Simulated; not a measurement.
Planning a run of the program on CdHgTe2 (zincblende [001] superlattice). The input:

```yaml
crystal:
  lattice:
    - [4.546405897, 0.0, 0.0]
    - [0.0, 4.5461309037, 0.0]
    - [0.0, 0.0, 25.6399755188]
  atoms:
    - { symbol: Cd, position: [0.0, 0.0, 0.0314133624] }
    - { symbol: Te, position: [0.5, 0.0, 0.0936549246] }
    - { symbol: Cd, position: [0.5, 0.5, 0.1559111401] }
    - { symbol: Te, position: [0.0, 0.5, 0.2181290218] }
    - { symbol: Cd, position: [0.0, 0.0, 0.2803515577] }
    - { symbol: Te, position: [0.5, 0.0, 0.3425889828] }
    - { symbol: Cd, position: [0.5, 0.5, 0.404820466] }
    - { symbol: Te, position: [0.0, 0.5, 0.4669417116] }
    - { symbol: Hg, position: [0.0, 0.0, 0.5298314794] }
    - { symbol: Te, position: [0.5, 0.0, 0.5925541203] }
    - { symbol: Hg, position: [0.5, 0.5, 0.6552897646] }
    - { symbol: Te, position: [0.0, 0.5, 0.7180730406] }
    - { symbol: Hg, position: [0.0, 0.0, 0.7808664128] }
    - { symbol: Te, position: [0.5, 0.0, 0.84360514] }
    - { symbol: Hg, position: [0.5, 0.5, 0.90635131] }
    - { symbol: Te, position: [0.0, 0.5, 0.9692585258] }
kpoints:
  mp_grid: { grid: [4, 4, 2] }
hamiltonian:
  xc: hse06
scf:
  occupations: { method: fermi_dirac, width: 0.03 }
  n_extra_bands: 9
output:
  eigenvalues: true
```

```sh
dft run input.yaml --threads 3 --pin off --max-ram 92160MiB --backend cuda --events-out ev --progress --plain --runs-dir out --devices 1 --max-vram 13GiB
```

Estimate wall time and host memory on 1 × NVIDIA H100 80GB HBM3 (shared by 6 runs) with 3 threads of AMD EPYC 7R13 (Zen 3), shared host.

It took 1.8 min; on shared hardware allow 53 s to 3.5 min. Peak host memory was 3.9 GiB. The sizes that set the cost: 10349 plane waves a state, 18 irreducible k points and 29 SCF cycles.

Exact exchange couples every pair of k points and filled bands, so it costs far more than a semilocal run.

[Paths, hosts, dates, memory and timing lines, banners, echoed tables and standing remarks are left out of the program output.]

[Logs are printed without paths, hosts, clocks, repeated set-up lines and the standing remarks that a program may print on its own settings, such as how far it seeks lower states.]

[Runs of the session that timed out or met a known fault of the program may be left out.]

[Cells called generated may have been cut or substituted from an entry of the Crystallography Open Database or the Materials Project.]

[Hosts, paths, dates, database ids (printed as entryN), source tags and the programs' standing remarks are cut or masked in the printed files.]
